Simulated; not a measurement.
# Band gap of InSe/InSe/InSe (GaSe type multilayer) from density functionals to GW

What gap does each level of theory give for InSe/InSe/InSe (GaSe type multilayer), and in what time?

Main program and level: unnamed code; density functionals, hybrids and G0W0, plane waves, PAW.

## 1. Set-up

The cell holds 12 atoms: 6 In and 6 Se. Cell: a = 3.955 Å, b = 3.955 Å, c = 66.500 Å, α = 90.0°, β = 90.0°, γ = 120.0°. Regions: layer 1 (InSe), 4 atoms (2 In and 2 Se); layer 2 (InSe), 4 atoms (2 In and 2 Se); layer 3 (InSe), 4 atoms (2 In and 2 Se). Vacuum lies along c.

The structure was relaxed with PBEsol-D3(BJ). At the settings of the band run the largest force is still 0.06 eV/Å. The runs that relaxed it are not among those shown. The default PAW set here is soft_2. Its files were made with PBE. The Coulomb interaction is cut off across the vacuum.

## 2. PBEsol on the 6×6×1 mesh

Levels along a band path and on the mesh show where this functional puts the band edges.

This step: DFT, PBEsol, plane waves, PAW.

input.yaml

```yaml
crystal:
  lattice:
    - [3.9546242821, 0.0, 0.0]
    - [-1.9773121411, 3.4248050907, 0.0]
    - [0.0, 0.0, 66.5]
  atoms:
    - { symbol: In, position: [0.3333333333, 0.6666666667, 0.3980441747] }
    - { symbol: In, position: [0.3333333333, 0.6666666667, 0.3566614305] }
    - { symbol: Se, position: [0.6666666667, 0.3333333333, 0.4174935535] }
    - { symbol: Se, position: [0.6666666667, 0.3333333333, 0.3371525813] }
    - { symbol: In, position: [0.6666666667, 0.3333333333, 0.5206742294] }
    - { symbol: In, position: [0.6666666667, 0.3333333333, 0.4793257706] }
    - { symbol: Se, position: [0.3333333333, 0.6666666667, 0.540106907] }
    - { symbol: Se, position: [0.3333333333, 0.6666666667, 0.459893093] }
    - { symbol: In, position: [0.3333333333, 0.6666666667, 0.6433385695] }
    - { symbol: In, position: [0.3333333333, 0.6666666667, 0.6019558253] }
    - { symbol: Se, position: [0.6666666667, 0.3333333333, 0.6628474187] }
    - { symbol: Se, position: [0.6666666667, 0.3333333333, 0.5825064465] }
  periodic: [true, true, false]
kpoints:
  mp_grid: { grid: [6, 6, 1] }
  band_path:
    path:
      - [0, 0, 0]
      - [0.5, 0, 0]
      - [0.3333333333333, 0.3333333333333, 0]
      - [0, 0, 0]
    npoints: 10
hamiltonian:
  xc: pbesol
scf:
  occupations: { method: fermi_dirac, width: 0.02 }
  n_extra_bands: 8
output:
  eigenvalues: true
  forces: true
  stress: true
  write_density: true
  write_potential: true
  elf: true
  volumetric_format: npy
```

Launch:

```
$ dft run input.yaml --threads 3 --pin off --max-ram 92160MiB --backend cuda --events-out ev --progress --plain --runs-dir out --devices 1 --max-vram 13GiB
```

Numbers of over 12 decimals in the logs are rounded to 6 here.

Output:

```text
scf.n_extra_bands = 8 over 87 filled bands (N_el = 174.0): the run solves 95 bands
GPUs: using 1 of 1 available (devices: 1).
Engine: dft, x86_64-unknown-linux-gnu
Pseudopotentials: kind: paw
Pseudopotential: In, paw, valence charge 13, recommended cutoff 420 eV (normal), In.paw
Pseudopotential: Se, paw, valence charge 16, recommended cutoff 420 eV (normal), Se.paw
Functional definition: PBEsol
  exchange = pbesol_x
  correlation = pbesol_c
device memory: the entry about to start is reckoned to put 7.7 GiB on a device that reports 23.7 GiB free (of which the cap on the GPU budget leaves the run 13.0 GiB)
GPU FFT provider: cuFFT
GPU libraries: cuBLAS 13.8.2, cuFFT 12.4.0, cuSOLVER 12.3.4
Crystal: 12 atoms, lattice volume = 900.664 Å³
Basis set: ecut = 420 eV, 17827 PW (Γ), exchange–correlation on 54×54×900 points (8 copies of the dense FFT grid, shifted against one another)
Bands: 95, of which v1, the nominal top of the filled ones, is band 87 counted from 1 (86 counted from 0)
Symmetry: 12 space group operations
Space group: P-6m2 (ITA 187), of the structure as read, at distance tolerance 9.7e-5 Å
k-points: 7 of 36 (time reversal used)
Non-local potential: In, projectors of the file, l = 0: 2, l = 1: 2, l = 2: 2, l = 3: 2
Non-local potential: Se, projectors of the file, l = 0: 2, l = 1: 2, l = 2: 3, l = 3: 1
PAW form: soft (Blöchl's): semilocal exchange-correlation on the pseudo side does not see the compensation charge
PAW frozen core: In, regenerated for the run's functional, and the local potential with it (the file was generated under x = pbe(κ = 0.804, μ = 0.219515), c = pbe(β = 0.066725))
PAW frozen core: Se, regenerated for the run's functional, and the local potential with it (the file was generated under x = pbe(κ = 0.804, μ = 0.219515), c = pbe(β = 0.066725))
PAW one-centre angular grid: In, 590 points (default); XC on 64 Gauss nodes
PAW one-centre angular grid: Se, 590 points (default); XC on 64 Gauss nodes
Initial density: superposition of atomic densities (neutral atoms: chi_scale 0, normalization atom), corrected by the library's trained network
Initial wavefunctions: pseudopotential atomic-orbital guess
GPU buffer pool allocated for 328050 grid points (all kernels)
GPU transforms: local potential and band sums: pruned to the plane-wave sphere, on 25×27×450
Functional: x = pbesol(κ = 0.804, μ = 0.123457), c = pbesol(β = 0.046)
SCF iter   1: F=—  HF=-65703.376983 eV  |F-HF|=—  |Δ(HF+E_count)|=         —  Δρ=2.73e-3  dr2=2.30e-1  ethr=1.77e-3  ⟨swp⟩=9.9  Hψ=3354  notcnv=0
preconditioner: auto → Resta (q_TF=auto, 2.074 Å⁻¹)  ε∞=2.1  [insulator: Δε(μ)=0.986 eV  Ē_g=12.599 eV  σ=0.020 eV  W_gap=1.00  n_scr=168 (ndim 8)  ℏωp=13.2 eV  f_vac=0.627  D(μ)=0.00/eV (n_scr^D=0)  ε∞_Penn≈2.1  vacuum switching on, ρ_ref=1.2e-2 e/Å³]
SCF iter   2: F=—  HF=-65703.354353 eV  |F-HF|=—  |Δ(HF+E_count)|=   2.26e-2  Δρ=1.48e-3  dr2=2.18e-1  ethr=1.32e-4  ⟨swp⟩=3.9  Hψ=1396  notcnv=0  defer=14
SCF iter   3: F=—  HF=-65703.334044 eV  |F-HF|=—  |Δ(HF+E_count)|=   2.03e-2  Δρ=7.68e-4  dr2=2.73e-2  ethr=1.25e-4  ⟨swp⟩=3.0  Hψ=795  notcnv=0  defer=14
SCF iter   4: F=—  HF=-65703.331223 eV  |F-HF|=—  |Δ(HF+E_count)|=   2.82e-3  Δρ=3.86e-4  dr2=1.56e-3  ethr=1.57e-5  ⟨swp⟩=2.3  Hψ=1068  notcnv=0  defer=14
SCF iter   5: F=—  HF=-65703.331904 eV  |F-HF|=—  |Δ(HF+E_count)|=   6.80e-4  Δρ=1.65e-4  dr2=1.92e-4  ethr=8.97e-7  ⟨swp⟩=2.9  Hψ=1142  notcnv=0  defer=14
SCF iter   6: F=—  HF=-65703.331461 eV  |F-HF|=—  |Δ(HF+E_count)|=   4.42e-4  Δρ=7.07e-5  dr2=6.95e-5  ethr=1.10e-7  ⟨swp⟩=3.0  Hψ=1346  notcnv=0  defer=14
SCF iter   7: F=—  HF=-65703.332000 eV  |F-HF|=—  |Δ(HF+E_count)|=   5.39e-4  Δρ=2.04e-5  dr2=7.34e-6  ethr=4.00e-8  ⟨swp⟩=2.4  Hψ=1164  notcnv=0  defer=14
SCF iter   8: F=—  HF=-65703.331999 eV  |F-HF|=—  |Δ(HF+E_count)|=   1.41e-6  Δρ=6.74e-6  dr2=1.57e-6  ethr=4.22e-9  ⟨swp⟩=2.9  Hψ=1204  notcnv=0  defer=14
SCF iter   9: F=—  HF=-65703.331999 eV  |F-HF|=—  |Δ(HF+E_count)|=   1.70e-7  Δρ=5.02e-6  dr2=2.39e-7  ethr=9.05e-10  ⟨swp⟩=2.9  Hψ=1145  notcnv=0  defer=14
SCF iter  10: F=-65703.331999 eV  HF=-65703.331999 eV  |F-HF|=6.26e-10  |Δ(HF+E_count)|=   2.06e-8  Δρ=1.24e-6  dr2=1.53e-8  ethr=5.75e-11  ⟨swp⟩=22.9  Hψ=6965  notcnv=0
SCF 1 converged in 10 iterations: F = -65703.331999 eV  dr2 = 1.53e-8
[...]
device memory: the entry about to start is reckoned to put 5.9 GiB on a device that reports 23.7 GiB free (of which the cap on the GPU budget leaves the run 13.0 GiB)
NSCF: frozen V_eff on 31 k-points
SCF converged after 10 iterations
Free energy (F): -65703.331999 eV
Harris-Foulkes:  -65703.331999 eV  (|F-HF|=6.26e-10)
Internal energy: -65703.331999 eV  (E = F + TS)
E sigma→0 (E₀):  -65703.331999 eV
Fermi energy:    -5.037387 eV
--- Per-component energies (eV) ---
  E_band       = -4918.442287
  E_kinetic    = 2174.156538
  E_local      = -1746082.171821  (includes V_loc(G=0)·N_el)
  E_nonlocal   = -1345.547109
  E_hartree    = 871017.127622
  E_xc         = -1901.046826
  E_vxc        = -1188.063139  (∫ρ·V_xc dr)
  E_paw        = -35712.049427  (= ΣΔE_a)
  E_vpaw       = -511.008993  (= ΣTr[D̂ρ^β])
  E_aug_tail   = -0.003432  (compensation charges beyond the density's cutoff)
  E_ewald      = 846138.736339
  E_core_change = 7.466118  (= ΣΔE_core)
  E_smearing   = -0.000000  (= −TS)
  E_closure    = -0.000000  (closes the sum)
  Σ components = -65703.331999   (vs F -65703.331999, Δ=0.00e0)
--- Forces (eV/Å), atoms counted from 1 ---
  atom   1  In     0.00000000    -0.00000000    -0.03063741
  atom   2  In     0.00000000     0.00000000    -0.05495658
  atom   3  Se     0.00000000    -0.00000000    -0.00760726
  atom   4  Se    -0.00000000    -0.00000000    -0.06416306
  atom   5  In     0.00000000    -0.00000000    -0.01210490
  atom   6  In     0.00000000    -0.00000000     0.01210490
  atom   7  Se     0.00000000     0.00000000     0.00039682
  atom   8  Se     0.00000000     0.00000000    -0.00039682
  atom   9  In     0.00000000     0.00000000     0.05495658
  atom  10  In     0.00000000    -0.00000000     0.03063741
  atom  11  Se    -0.00000000    -0.00000000     0.06416306
  atom  12  Se     0.00000000    -0.00000000     0.00760726
  max |Σ_I F_I| component: 9.25e-18 eV/Å
--- 2D stress c σ (N/m, compression-positive) ---
        3.892363       0.000000       0.000000
        0.000000       3.892363       0.000000
        0.000000       0.000000       0.000000
  P = ½ c Tr σ = 3.8924 N/m
--- Band table (eV; the first three rows and the last of 7) ---
  k-point 0: bands = [... 83 lower, -6.2523, -6.2523, -6.1824, -5.5573, -4.5592, -3.9990, -3.4715, -3.0182, ... 4 higher]
  k-point 1: bands = [... 83 lower, -6.5157, -6.2771, -5.9014, -5.5540, -3.4121, -3.2385, -3.0105, -2.5548, ... 4 higher]
  k-point 2: bands = [... 83 lower, -6.9918, -6.5124, -6.3918, -6.3046, -3.8163, -3.5802, -3.4697, -3.2954, ... 4 higher]
  k-point 6: bands = [... 83 lower, -7.3874, -7.0318, -6.8958, -6.8273, -3.8818, -3.6114, -3.3269, -2.8355, ... 4 higher]
```

Wall time 13 s (1 × NVIDIA H100 80GB HBM3 (shared by 6 runs) with 3 threads of AMD EPYC 7R13 (Zen 3), shared host); peak memory 1.4 GiB.

This step gave:

* filled bands: 87
* gap: 0.9101 eV
* valence top at: k = (0.100, 0.000, 0.000)
* conduction bottom at: Γ
* least direct gap: 0.9981 eV
* cell height: 66.50 Å
* thickness between outer atoms: 21.66 Å
* ionisation potential (top face): 5.469 eV
* electron affinity (top face): 4.559 eV

Over mesh and path the gap is 0.910 eV, from k = (0.100, 0.000, 0.000) to k = Γ. The least direct gap found is 0.998 eV, at k = Γ. On the 6×6×1 mesh alone the same run gives 0.995 eV, so that mesh misses an edge of PBEsol: 0.995 − 0.910 = +0.085 eV.

## 3. PBEsol+SOC on the 6×6×1 mesh

This run has two-component orbitals with spin-orbit coupling.

This step: DFT, PBEsol with spin-orbit coupling, plane waves, PAW.

input.yaml: that of step 2 with these lines changed.

```diff
@@ -23,7 +23,7 @@
     path:
-      - [0, 0, 0]
-      - [0.5, 0, 0]
-      - [0.3333333333333, 0.3333333333333, 0]
-      - [0, 0, 0]
-    npoints: 10
+      - [0.0, 0.0, 0.0]
+      - [0.5, 0.0, 0.0]
+      - [0.3333333333, 0.3333333333, 0.0]
+      - [0.1, 0.0, 0.0]
+    npoints: 1
 hamiltonian:
@@ -32,3 +32,6 @@
   occupations: { method: fermi_dirac, width: 0.02 }
-  n_extra_bands: 8
+  n_extra_bands: 16
+magnetization:
+  noncollinear: true
+  spin_orbit: true
 output:
@@ -37,5 +40 @@
   stress: true
-  write_density: true
-  write_potential: true
-  elf: true
-  volumetric_format: npy
```

Output:

```text
[...]
GPUs: using 1 of 1 available (devices: 1).
[...]
non-collinear run that drives no moment, with spin-orbit: no starting moment large enough to seed its density (crystal.atoms[].spin), no starting occupations that ask for one, no magnetisation constraint and no magnetic field, so the semilocal B_xc is pinned to zero
[...]
GPU FFT provider: cuFFT
GPU libraries: cuBLAS 13.8.2, cuFFT 12.4.0, cuSOLVER 12.3.4
Crystal: 12 atoms, lattice volume = 900.664 Å³
Basis set: ecut = 420 eV, 17827 PW (Γ), exchange–correlation on 54×54×900 points (8 copies of the dense FFT grid, shifted against one another)
Bands: 190, of which v1, the nominal top of the filled ones, is band 174 counted from 1 (173 counted from 0)
Symmetry: 12 space group operations + 12 with time reversal
[...]
k-points: 7 of 36 (time reversal used)
[...]
atom   8  Se     0.00000000     0.00000000     0.00408585
  atom   9  In     0.00000000     0.00000000     0.04923325
  atom  10  In     0.00000000     0.00000000     0.03618488
  atom  11  Se    -0.00000000    -0.00000000     0.05988787
  atom  12  Se     0.00000000    -0.00000000     0.01206774
  max |Σ_I F_I| component: 5.09e-17 eV/Å
--- 2D stress c σ (N/m, compression-positive) ---
        3.806819       0.000000       0.000000
        0.000000       3.806819       0.000000
        0.000000       0.000000       0.000000
  P = ½ c Tr σ = 3.8068 N/m
--- Band table (eV; the first three rows and the last of 7) ---
  k-point 0: bands = [... 170 lower, -6.0956, -6.0956, -5.5141, -5.5141, -4.5490, -4.5490, -3.9901, -3.9901, ... 12 higher]
  k-point 1: bands = [... 170 lower, -5.8751, -5.8751, -5.5337, -5.5337, -3.4026, -3.4026, -3.2312, -3.2312, ... 12 higher]
  k-point 2: bands = [... 170 lower, -6.3715, -6.3715, -6.2897, -6.2897, -3.8138, -3.8138, -3.5772, -3.5772, ... 12 higher]
  k-point 6: bands = [... 170 lower, -6.9409, -6.8747, -6.8504, -6.7803, -3.8769, -3.8741, -3.6161, -3.5934, ... 12 higher]
[key lines of the parts left out:]
SCF converged after 11 iterations
Magnetization: |M| = 0.0000 μB,  M = (+0.0000, +0.0000, +0.0000) μB
Free energy (F): -65715.550064 eV
Fermi energy:    -5.019745 eV
```

The job ended after 15 s (1 × NVIDIA H100 80GB HBM3 (shared by 6 runs) with 3 threads; peak memory 1.7 GiB; 24 s of CPU time).

Numbers from this step:

```
gap                             : 0.8944 eV
valence top at                  : k = (0.100, 0.000, 0.000)
conduction bottom at            : Γ
least direct gap                : 0.9651 eV
cell height                     : 66.50 Å
thickness between outer atoms   : 21.66 Å
ionisation potential (top face) : 5.443 eV
electron affinity (top face)    : 4.549 eV
```

Over mesh and listed points the gap is 0.894 eV, from k = (0.100, 0.000, 0.000) to k = Γ. The least direct gap found is 0.965 eV, at k = Γ. On the 6×6×1 mesh alone the same run gives 0.965 eV, so that mesh misses an edge of PBEsol+SOC: 0.965 − 0.894 = +0.071 eV. PBEsol+SOC against PBEsol: 0.894 − 0.910 = −0.016 eV, with the same mesh, set of files (read in its fully relativistic form for the spin-orbit run) and cutoff, and both edges at the same k points. The spin-orbit run sees mesh and listed points alone, so its gap is an upper bound: the coupling can move an edge off these points, the more so as this crystal has no centre of inversion, and the change over the zone, its sign included where it is small, is not known.

## 4. HSE06 on the 6×6×1 mesh

HSE06 mixes in a quarter of exact exchange at short range.

This step: DFT, HSE06, plane waves, PAW.

input.yaml: that of step 3 with these lines changed.

```diff
@@ -29,12 +29,11 @@
 hamiltonian:
-  xc: pbesol
+  xc: hse06
 scf:
-  occupations: { method: fermi_dirac, width: 0.02 }
-  n_extra_bands: 16
-magnetization:
-  noncollinear: true
-  spin_orbit: true
+  occupations: { method: fixed }
+  n_extra_bands: 8
 output:
   eigenvalues: true
-  forces: true
-  stress: true
+  write_density: true
+  write_potential: true
+  elf: true
+  volumetric_format: npy
```

Output:

```text
[...]
GPUs: using 1 of 1 available (devices: 1).
[...]
davidson cushion auto → on  (no smearing: the cushion is to keep the highest requested band from converging to the state above it; pin scf.eigensolver.cushion to override)
[...]
GPU FFT provider: cuFFT
GPU libraries: cuBLAS 13.8.2, cuFFT 12.4.0, cuSOLVER 12.3.4
Crystal: 12 atoms, lattice volume = 900.664 Å³
Basis set: ecut = 420 eV, 17827 PW (Γ)
[...]
k-point 0: bands = [... 83 lower, -6.8373, -6.8373, -6.6253, -5.9794, -4.1954, -3.6860, -3.1273, -2.5896, ... 4 higher]
  k-point 1: bands = [... 83 lower, -7.1228, -6.8110, -6.4110, -6.0395, -3.0370, -2.8641, -2.6234, -2.1991, ... 4 higher]
  k-point 2: bands = [... 83 lower, -7.6400, -7.0407, -6.9275, -6.8426, -3.5890, -3.3251, -3.1179, -2.9923, ... 4 higher]
  k-point 6: bands = [... 83 lower, -8.0830, -7.6038, -7.4826, -7.4105, -3.7414, -3.4700, -3.1833, -2.4408, ... 4 higher]
  the weakly bound empty levels are not read free of the cell's end (exact_exchange)
[key lines of the parts left out:]
Free energy (F): -66440.574285 eV
Fermi energy:    -5.979445 eV
```

It took 2.9 min on 1 × NVIDIA H100 80GB HBM3 (shared by 6 runs) with 3 threads; peak memory 3.5 GiB; 5.4 min of CPU time.

This step gave:

| Property | Result |
| --- | --- |
| gap | 1.739 eV |
| valence top at | k = (0.100, 0.000, 0.000) |
| conduction bottom at | Γ |
| least direct gap | 1.784 eV |
| ionisation potential (top face) | 5.934 eV |
| electron affinity (top face) | 4.195 eV |
| exact-exchange fraction | 0.25 |

Over mesh and listed points the gap is 1.739 eV, from k = (0.100, 0.000, 0.000) to k = Γ. The least direct gap found is 1.784 eV, at k = Γ. On the 6×6×1 mesh alone the same run gives 1.784 eV, so that mesh misses an edge of HSE06: 1.784 − 1.739 = +0.045 eV. HSE06 against PBEsol: 1.739 − 0.910 = +0.829 eV, with the same mesh, files and cutoff, and both edges at the same k points. The program's warnings for this run: xc potential rough in thin density.

(Part 1 of 2 ends here.)

[Paths, hosts, dates, memory and timing lines, banners, echoed tables and standing remarks are left out of the program output.]

[Logs are printed without paths, hosts, clocks, repeated set-up lines and the standing remarks that a program may print on its own settings, such as how far it seeks lower states.]

[Runs of the session that timed out or met a known fault of the program may be left out.]

[Cells called generated may have been cut or substituted from an entry of the Crystallography Open Database or the Materials Project.]

[Hosts, paths, dates, database ids (printed as entryN), source tags and the programs' standing remarks are cut or masked in the printed files.]
